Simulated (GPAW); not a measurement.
Computed results, one entry a study.

### Screening of a field by Cl-SiC-Cl chair monolayer

The cell holds 4 atoms: 2 Cl, 1 C and 1 Si. Cell: a = 3.279 Å, b = 3.279 Å, c = 18.438 Å, α = 90.0°, β = 90.0°, γ = 120.0°. Vacuum lies along c.

```yaml
method: GPAW, PAW setups; slab in vacuum (and 2 further levels or steps)
program: GPAW 26.7.0
settings_of_one_run: mode pw, cutoff 500 eV, PBE, k mesh (12, 12), fermi-dirac smearing, smearing width 0.05 eV, nbands 200, dipole on, probe 4.8 Å, vac 7 Å
cost: 10 runs, 10 min in all on 1 thread of INTEL XEON PLATINUM 8581C at 2.30GHz (Emerald Rapids), shared host (the runs of this entry)
notes: The levels nearest the Fermi level on the mesh lie 2.23 eV apart, so the slab is gapped there: the smearing puts the Fermi level inside the gap, and from either face the ionisation energy is the work function plus 1.1 eV. Both are Kohn-Sham levels on the mesh, and semilocal gaps are too small, so the affinity tends to come out too large and the ionisation energy too small. The relaxation of atoms and cell ran in a fully periodic cell without the dipole layer, so the atoms of this polar layer felt a small spurious field. The layer’s cell and atoms come from the relaxation; spin-orbit coupling and temperature are left out.
work_function_upper_and_lower_face_fermi_level_placed_in_the_gap_by_the_smearing: 4.636 and 4.457 eV
ionisation_energy_from_the_upper_face_highest_filled_level_on_the_mesh: 5.69 eV
electron_affinity_from_the_upper_face_lowest_empty_kohn_sham_level_on_the_mesh: 3.46 eV
dipole_along_the_normal: -0.00920 e Å
induced_dipole_per_field: 0.288 e Å per V/Å
out_of_plane_polarisability_per_area_alpha_eps_0_a: 5.60 Å
```

The field induces 0.288 e Å per V/Å, a polarisable thickness α/(ε0 A) of 5.60 Å beside 4.44 Å between the outermost nuclei. A perfect conductor would give the distance between its two image planes; a dielectric of thickness t gives t(1 - 1/ε). The two faces differ by 0.18 eV, the step that the slab's dipole makes (e p/(ε0 A) gives 0.18 eV), so the dipole layer is needed.

[Logs are printed without paths, hosts, clocks, repeated set-up lines and the standing remarks that a program may print on its own settings, such as how far it seeks lower states.]

[Hosts, paths, dates, database ids (printed as entryN), source tags and the programs' standing remarks are cut or masked in the printed files.]
